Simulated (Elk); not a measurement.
## Spin spirals in Mn3Pd by the generalised Bloch theorem

Spirals of any wavevector fit in the chemical cell when spin–orbit coupling is left out. What does E(q) of Mn3Pd say of its order and magnons?

Main program and level: Elk 11.2.3 (patched build); LDA (Perdew-Wang); all-electron APW+lo, Dirac cores, scalar-relativistic bands.

## Step 1: Set-up

Symmetry: Pm-3m, No. 221, cubic system. Conventional cell: a = 3.856 Å, b = 3.856 Å, c = 3.856 Å, α = 90.00°, β = 90.00°, γ = 90.00°. Mn has 8 Mn at 2.73 Å and 4 Pd at 2.73 Å nearest. Nearest to Pd lie 12 Mn at 2.73 Å. invented: Ni3Pt (Pm-3m) with Pd for Pt, Mn for Ni. Farther neighbours are not listed.

The cell is a made-up one and need not be a known phase.

## Step 2: Reference state

The energies of all spirals count from this run, made with the same spinor basis and mesh so that errors cancel.

The moments start as ferro +++, in the xy plane (a flat spiral, cone angle 90°).

Moments are seeded by fields in the spheres (the last three columns under atoms), set against the wanted direction and reduced each loop.

Contents of elk.in:

```
tasks
  0

xctype
  3

rgkmax
  7.0

nempty
  14

swidth
  0.003

reducebf
  0.5

epsengy
  1e-06

maxscl
  100

lmaxi
  2

spinsprl
  .true.

spinpol
  .true.

vqlss
  0.000000 0.000000 0.000000

sppath
  './'

avec
  7.28764376194 0.00000000000 0.00000000000
  0.00000000000 7.28764376194 0.00000000000
  0.00000000000 0.00000000000 7.28764376194

atoms
  2
  'Mn.in'
  3
  0.5000000000 0.0000000000 0.5000000000   -0.175000 0.000000 0.000000
  0.0000000000 0.5000000000 0.5000000000   -0.175000 0.000000 0.000000
  0.5000000000 0.5000000000 0.0000000000   -0.175000 0.000000 0.000000
  'Pd.in'
  1
  0.0000000000 0.0000000000 0.0000000000   0.000000 0.000000 0.000000

ngridk
  8 8 8
```

The run is started by

```console
$ OMP_NUM_THREADS=4 elk
```

Numbers of over 12 decimals in the logs are rounded to 6 here.

What it wrote:

```text
┌─────────────────────────┐
│ Elk code version 11.2.3 │
└─────────────────────────┘

All units are atomic (Hartree, Bohr, etc.)

┌─────────────────────────────────────────────────┐
│ Ground-state run starting from atomic densities │
└─────────────────────────────────────────────────┘

Lattice vectors :
   7.287643762       0.000000000       0.000000000
   0.000000000       7.287643762       0.000000000
   0.000000000       0.000000000       7.287643762

Reciprocal lattice vectors :
  0.8621696549       0.000000000       0.000000000
   0.000000000      0.8621696549       0.000000000
   0.000000000       0.000000000      0.8621696549

Unit cell volume      :    387.0449500
Brillouin zone volume :   0.6408821856

Muffin-tin inner radius fraction :   0.1000000000E-01

Nuclei treated as point charges

Species : 1 (Mn)
 parameters loaded from : Mn.in
 name : manganese
 nuclear charge    :   -25.00000000
 electronic charge :    25.00000000
 atomic mass :    100145.9370
 muffin-tin radius :    2.400000000
 number of radial points in muffin-tin :    497
 inner part over the whole radius :   0.9798345621E-02
 number on inner part of muffin-tin    :    350
 approximate nuclear radius :   0.7074591925E-04
 number of mesh points to nuclear radius :    165
 atomic positions (lattice), magnetic fields (Cartesian) :
  1 :   0.50000000  0.00000000  0.50000000   -0.17500000  0.00000000  0.00000000
  2 :   0.00000000  0.50000000  0.50000000   -0.17500000  0.00000000  0.00000000
  3 :   0.50000000  0.50000000  0.00000000   -0.17500000  0.00000000  0.00000000

Species : 2 (Pd)
 parameters loaded from : Pd.in
 name : palladium
 nuclear charge    :   -46.00000000
 electronic charge :    46.00000000
 atomic mass :    193991.7927
 muffin-tin radius :    2.600000000
 number of radial points in muffin-tin :    497
 inner part over the whole radius :   0.9945321312E-02
 number on inner part of muffin-tin    :    354
 approximate nuclear radius :   0.8586907259E-04
 number of mesh points to nuclear radius :    177
 atomic positions (lattice), magnetic fields (Cartesian) :
  1 :   0.00000000  0.00000000  0.00000000    0.00000000  0.00000000  0.00000000

Total number of atoms per unit cell :    4
Total muffin-tin volume :    247.3396840
 ratio of muffin-tin to unit cell volume :   0.6390464054

Spin treatment :
 spin-polarised
 global magnetic field (Cartesian) :    0.000000000       0.000000000       0.000000000
 non-collinear magnetisation
 spin-spiral state assumed
  q-vector (lattice)   :    0.000000000       0.000000000       0.000000000
  q-vector (Cartesian) :    0.000000000       0.000000000       0.000000000
  q-vector length      :    0.000000000

Number of Bravais lattice symmetries :   48
Number of crystal symmetries         :   48
Crystal has inversion symmetry
Real symmetric eigensolver will be used

k-point grid :      8     8     8
k-point offset :    0.000000000       0.000000000       0.000000000
k-point set is reduced with full crystal symmetry group
Total number of k-points :       35

Muffin-tin radius times maximum |G+k| :    7.000000000
 using average radius
Maximum |G+k| for APW functions       :    2.857142857
Maximum (1/2)|G+k|²                   :    4.081632653
Maximum |G| for potential and density :    12.00000000
Constant for pseudocharge density :    8
 order of it for each species :   15  15
 order of it for pair densities of each species (exact exchange by exxq0 0: 15) :    9  11
Radial integration step length :    1

G-vector grid sizes :     28    28    28
Number of G-vectors :    11123

Maximum angular momentum used for
 APW functions            :    8
 outer part of muffin-tin :    6
 inner part of muffin-tin :    2

Total nuclear charge    :   -121.0000000
Total core charge       :    58.00000000
Total valence charge    :    63.00000000
Total excess charge     :    0.000000000
Total electronic charge :    121.0000000

Effective Wigner radius, rₛ :   0.9140342618

Number of empty states         :     56
Total number of valence states :    176
Total number of core states    :     58

Third-order local-orbitals added for an l without core states : T
Total number of local-orbitals :     87

Exchange-correlation functional :      3     0     0
 Perdew-Wang/Ceperley-Alder, Phys. Rev. B 45, 13244 (1992)
 gradient requirement :    0
 local density approximation (LDA)

Smearing type :    3
 Fermi-Dirac
Smearing width :   0.3000000000E-02
Effective electronic temperature (K) :    947.3250744

Mixing type :    3
 Broyden mixing, J. Phys. A: Math. Gen. 17, L317 (1984)

Kohn-Sham potential initialised from atomic data

┌──────────────────────────────┐
│ Self-consistent loop started │
└──────────────────────────────┘

┌─────────────────┐
│ Loop number : 1 │
└─────────────────┘

Energies :
 Fermi                       :     0.172367
 sum of occupied eigenvalues :     -5037.5072496186
 electron kinetic            :      8755.2554319241
 core electron kinetic       :      8241.7765314366
 Coulomb                     :     -16970.346448983
 Coulomb potential           :     -13451.970031621
 nuclear-nuclear             :     -1202.5497629455
 electron-nuclear            :     -18124.357424960
 Hartree                     :      2356.5607389228
 Madelung                    :     -10244.361433173
 xc potential                :     -340.55784411247
 xc effective B-field        :    -0.153942
 external B-field            :      0.000000
 exchange                    :     -278.43170062964
 correlation                 :     -10.695151626859
 electron entropic           :    -0.51022325799759E-02
 total energy                :     -8504.2229715480
 (external B-field energy excluded from total)

Density of states at Fermi energy :    168.1858092
 (states/Hartree/unit cell)

Estimated indirect band gap :   0.7524265931E-03
 from k-point 4 to k-point 19
Estimated direct band gap   :   0.1732798473E-02
 at k-point 19

Charges :
 core                        :    58.00000000
 valence                     :    63.00000000
 interstitial                :    4.882129465
 muffin-tins (core leakage)
  species : 1 (Mn)
   atom 1                    :    25.48285081     ( -0.3595731133E-05)
   atom 2                    :    25.48285081     ( -0.3595731133E-05)
   atom 3                    :    25.48285081     ( -0.3595731133E-05)
  species : 2 (Pd)
   atom 1                    :    39.66931809     ( -0.1109461098E-04)
 total in muffin-tins        :    116.1178705
 total calculated charge     :    120.9989466
 total charge                :    121.0000000
 error                       :   0.1053377330E-02

Moments :
 interstitial                :  -0.2805944458      0.2545520287E-10  0.8580586106E-10
 muffin-tins
[...]
│ Loop number : 2 │
└─────────────────┘

Energies :
 Fermi                       :     0.171945
 sum of occupied eigenvalues :     -5037.8833446859
 electron kinetic            :      8756.5188124622
 core electron kinetic       :      8242.7997038190
 Coulomb                     :     -16972.750753774
 Coulomb potential           :     -13451.778567358
 nuclear-nuclear             :     -1202.5497629455
 electron-nuclear            :     -18129.490024866
 Hartree                     :      2359.2890340382
 Madelung                    :     -10246.861470095
 xc potential                :     -342.36206464893
 xc effective B-field        :    -0.186559
 external B-field            :      0.000000
 exchange                    :     -278.21948847476
 correlation                 :     -10.684267335674
 electron entropic           :    -0.59438862680538E-02
 total energy                :     -8505.1416410082
 (external B-field energy excluded from total)

Density of states at Fermi energy :    202.9917887
 (states/Hartree/unit cell)

Estimated indirect band gap :   0.1376661822E-03
 from k-point 8 to k-point 27
Estimated direct band gap   :   0.1171462144E-02
 at k-point 27

Charges :
 core                        :    58.00000000
 valence                     :    63.00000000
 interstitial                :    4.927278428
 muffin-tins (core leakage)
  species : 1 (Mn)
   atom 1                    :    25.18597883     ( -0.3595731139E-05)
   atom 2                    :    25.18597883     ( -0.3595731139E-05)
   atom 3                    :    25.18597883     ( -0.3595731139E-05)
  species : 2 (Pd)
   atom 1                    :    40.51478508     ( -0.1109468101E-04)
 total in muffin-tins        :    116.0727216
 total calculated charge     :    120.9989414
 total charge                :    121.0000000
 error                       :   0.1058628454E-02

Moments :
 interstitial                :  -0.2074694698      0.1665341653E-06 -0.5339858334E-08
 muffin-tins
  species : 1 (Mn)
   atom 1                    :    1.802728595      0.1803263656E-06  0.1784084609E-08
   atom 2                    :    1.802728595      0.1803263656E-06  0.1784084609E-08
   atom 3                    :    1.802728595      0.1803263656E-06  0.1784084609E-08
  species : 2 (Pd)
   atom 1                    :  -0.6629100962      0.5057356629E-06 -0.6042235711E-07
 total in muffin-tins        :    4.745275689      0.1046714760E-05 -0.5507010329E-07
 total moment                :    4.537806219      0.1213248925E-05 -0.6040996162E-07

RMS change in Kohn-Sham potential (target) :   0.7737491890     (  0.1000000000E-05)
Absolute change in total energy (target)   :   0.9186694602     (  0.1000000000E-05)

[... loops 3 to 27 left out ...]

┌──────────────────┐
│ Loop number : 28 │
└──────────────────┘

Energies :
 Fermi                       :     0.260254
 sum of occupied eigenvalues :     -5031.8279008919
 electron kinetic            :      8774.8297503096
 core electron kinetic       :      8242.3598480523
 Coulomb                     :     -16996.849210131
 Coulomb potential           :     -13422.708564642
 nuclear-nuclear             :     -1202.5497629455
 electron-nuclear            :     -18208.054230910
 Hartree                     :      2413.7547837247
 Madelung                    :     -10285.494927810
 xc potential                :     -383.42411596643
 xc effective B-field        :    -0.524971
 external B-field            :      0.000000
 exchange                    :     -279.17092070592
 correlation                 :     -10.673077636999
 electron entropic           :    -0.62249597001856E-02
 total energy                :     -8511.8696831240
 (external B-field energy excluded from total)

Density of states at Fermi energy :    211.0289328
 (states/Hartree/unit cell)

Estimated indirect band gap :   0.2448145296E-03
 from k-point 2 to k-point 13
Estimated direct band gap   :   0.1068490840E-02
 at k-point 2

Charges :
 core                        :    58.00000000
 valence                     :    63.00000000
 interstitial                :    4.315621175
 muffin-tins (core leakage)
  species : 1 (Mn)
   atom 1                    :    23.80435866     ( -0.3595731041E-05)
   atom 2                    :    23.80435866     ( -0.3595731041E-05)
   atom 3                    :    23.80435866     ( -0.3595731041E-05)
  species : 2 (Pd)
   atom 1                    :    45.27130283     ( -0.1109504809E-04)
 total in muffin-tins        :    116.6843788
 total calculated charge     :    120.9992223
 total charge                :    121.0000000
 error                       :   0.7777136957E-03

Moments :
 interstitial                :   0.2657064060      0.9070460683E-04  0.1255874009E-05
 muffin-tins
  species : 1 (Mn)
   atom 1                    :    3.164177389      0.6715947669E-03  0.4228867099E-05
   atom 2                    :    3.164177389      0.6715947669E-03  0.4228867099E-05
   atom 3                    :    3.164177389      0.6715947669E-03  0.4228867099E-05
  species : 2 (Pd)
   atom 1                    :   0.2947882661      0.1342190952E-03  0.8981234881E-05
 total in muffin-tins        :    9.787320433      0.2149003396E-02  0.2166783618E-04
 total moment                :    10.05302684      0.2239708003E-02  0.2292371019E-04

RMS change in Kohn-Sham potential (target) :   0.1495475932E-06 (  0.1000000000E-05)
Absolute change in total energy (target)   :   0.8581082511E-06 (  0.1000000000E-05)

Convergence targets achieved

┌──────────────────┐
│ Loop number : 29 │
└──────────────────┘

Energies :
 Fermi                       :     0.260254
 sum of occupied eigenvalues :     -5031.8279008250
 electron kinetic            :      8774.8297501522
 core electron kinetic       :      8242.3598478822
 Coulomb                     :     -16996.849210232
 Coulomb potential           :     -13422.708564482
 nuclear-nuclear             :     -1202.5497629455
 electron-nuclear            :     -18208.054231285
 Hartree                     :      2413.7547839985
 Madelung                    :     -10285.494927991
 xc potential                :     -383.42411583453
 xc effective B-field        :    -0.524971
 external B-field            :      0.000000
 exchange                    :     -279.17092074465
 correlation                 :     -10.673077634257
 electron entropic           :    -0.62249592900890E-02
 total energy                :     -8511.8696834176
 (external B-field energy excluded from total)

Density of states at Fermi energy :    211.0289171
 (states/Hartree/unit cell)

Estimated indirect band gap :   0.2448163279E-03
 from k-point 2 to k-point 13
Estimated direct band gap   :   0.1068490049E-02
 at k-point 2

Charges :
 core                        :    58.00000000
 valence                     :    63.00000000
 interstitial                :    4.315621162
 muffin-tins (core leakage)
  species : 1 (Mn)
   atom 1                    :    23.80435867     ( -0.3595730968E-05)
   atom 2                    :    23.80435867     ( -0.3595730968E-05)
   atom 3                    :    23.80435867     ( -0.3595730968E-05)
  species : 2 (Pd)
   atom 1                    :    45.27130283     ( -0.1109504927E-04)
 total in muffin-tins        :    116.6843788
 total calculated charge     :    120.9992223
 total charge                :    121.0000000
 error                       :   0.7777137076E-03

Moments :
 interstitial                :   0.2657064388      0.9206503532E-04  0.1264522381E-05
 muffin-tins
  species : 1 (Mn)
   atom 1                    :    3.164177504      0.6877966489E-03  0.4333120858E-05
   atom 2                    :    3.164177504      0.6877966489E-03  0.4333120858E-05
   atom 3                    :    3.164177504      0.6877966489E-03  0.4333120858E-05
  species : 2 (Pd)
   atom 1                    :   0.2947882470      0.1357280944E-03  0.8992356606E-05
 total in muffin-tins        :    9.787320759      0.2199118041E-02  0.2199171918E-04
 total moment                :    10.05302720      0.2291183076E-02  0.2325624156E-04

┌──────────────────────────────┐
│ Self-consistent loop stopped │
└──────────────────────────────┘

Wrote STATE.OUT
```

It took 3.5 min on 4 threads of Arm Neoverse V1, shared host; peak memory 0.29 GiB.

Spin moment in the muffin-tin sphere by atom:

```csv
atom,x (μB),y (μB),z (μB),size
Mn1,3.16,0.00,0.00,3.16
Mn2,3.16,0.00,0.00,3.16
Mn3,3.16,0.00,0.00,3.16
Pd4,0.29,0.00,0.00,0.29
```

This step gave:

- density of states at the Fermi level: 7.755 states/eV/cell
- moment between the spheres: 0.2657, 0, 0 μB
- magnetization: 10.05, 0.002291, 0 μB
- final state: ferromagnetic

After 29 cycles the largest moment stands at 3.16 μB.

(Part 1 of 2 ends here.)

[Logs and program files are shortened in this print: banners, set-up blocks, solver, clock and traceback lines can be left out without a mark of their own.]

[Logs are printed without paths, hosts, clocks, repeated set-up lines and the standing remarks that a program may print on its own settings, such as how far it seeks lower states.]

[Hosts, paths, dates, database ids (printed as entryN), source tags and the programs' standing remarks are cut or masked in the printed files.]

[Where a cell is said to come from a database of computed structures, the database is the Materials Project.]
